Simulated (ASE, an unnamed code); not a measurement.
## Σ13 (111) twist boundary in a Be2C-Be2B solid solution (234 atoms): a reference run and its variants

The cell holds 234 atoms: 62 C, 156 Be and 16 B. Cell: a = 11.219 Å, b = 11.219 Å, c = 17.064 Å, α = 90.0°, β = 90.0°, γ = 120.0°. It derives from Be2C and Be2B. Antifluorite-type Be2C lattice (a = 4.4005 Å, the value set for the mixture); two grains turned against each other by 27.80 deg about [111]; 1 x 1 coincidence cells, 1 lattice periods a grain, two boundaries a cell, upper grain shifted by [0, 0.474] of the boundary cell and opened by 0.91 Å, no atom removed; 16 of 78 C sites given to B at random (lattice constant by Vegard's rule between Be2C and Be2B); not relaxed, displaced by a Gaussian of 0.02 Å. Regions: lower grain, 117 atoms (30 C, 78 Be and 9 B); upper grain, 117 atoms (32 C, 78 Be and 7 B).

Geometry: as in the input.

Reference run: Kohn-Sham DFT, PBE, PAW (set soft_2), plane waves (unnamed code), cutoff 420 eV, Γ point, fermi-dirac smearing of 0.025 eV.

| Property | Result |
| --- | --- |
| r.m.s. force component | 0.8327 eV/Å |
| SCF cycles | 12 |
| time | 10 s on 16 threads of Arm Neoverse V2, shared host |

Q: Estimate how much each variant changes the results, and its time and memory.
- band solver Davidson
- double precision throughout
- exchange-correlation on the plain grid
- looser SCF threshold
- tighter SCF threshold
- more empty bands
- Anderson mixing
- direct minimisation
- support functions low
- support functions medium
- support functions high
- support functions, mixed precision
- support functions, no search for missed states

Differences are against the plane-wave reference (Kohn-Sham DFT, PBE, PAW (set soft_2), plane waves), whose r.m.s. force component is 0.833 eV/Å. Energies are set beside the reference only for runs with its functional, potentials and electron count. Times are for 16 threads of Arm Neoverse V2, shared host.

| run | Δ force, r.m.s. (meV/Å) | share of r.m.s. force (%) | Δ energy (meV/atom) | cycles | time | host memory (GiB) |
| --- | --- | --- | --- | --- | --- | --- |
| reference | - | - | - | 12 | 10 s | 2.9 |
| band solver Davidson | 0.011 | 0.0014 | 0 | 11 | 25 s | 3.2 |
| double precision throughout | 0 | 0 | 0 | 12 | 24 s | 2.3 |
| exchange-correlation on the plain grid | 0.51 | 0.0612 | 0.0132 | 11 | 8.7 s | 2.8 |
| looser SCF threshold | 0.348 | 0.0418 | 3.0e-4 | 7 | 7.8 s | 2.9 |
| tighter SCF threshold | 0.003 | 3.0e-4 | 0 | 14 | 11 s | 2.9 |
| more empty bands | 0.005 | 6.0e-4 | 0 | 11 | 8.1 s | 2.6 |
| Anderson mixing | 0.007 | 9.0e-4 | 0 | 16 | 11 s | 2.8 |
| direct minimisation | 0.007 | 8.0e-4 | 0 | 10 | 85 s | 3.5 |
| support functions low | 0.376 | 0.0451 | -0.998 | 11 | 47 s | 5.1 |
| support functions medium | 0.27 | 0.0324 | -0.998 | 12 | 51 s | 5.1 |
| support functions high | 0.237 | 0.0284 | -1.05 | 20 | 3.8 min | 9.4 |
| support functions, mixed precision | 0.27 | 0.0324 | -0.998 | 12 | 52 s | 4.7 |
| support functions, no search for missed states | 0.27 | 0.0324 | -0.998 | 12 | 52 s | 5.1 |

Double precision throughout had no effect here: forces stay within 0.002 meV/Å and the energy within 0.002 meV/atom. Among numerical settings that move the forces the force difference runs from 0.003 meV/Å (tighter SCF threshold) to 0.51 meV/Å (exchange-correlation on the plain grid). At 234 atoms the fastest of the runs at a preset level, support functions low, takes 4.8 times the time of plane waves, in 11 SCF cycles against 12. Differences between support functions and plane waves include what basis error the plane-wave run still has. 

[Hosts, paths, dates, database ids (printed as entryN), source tags and the programs' standing remarks are cut or masked in the printed files.]
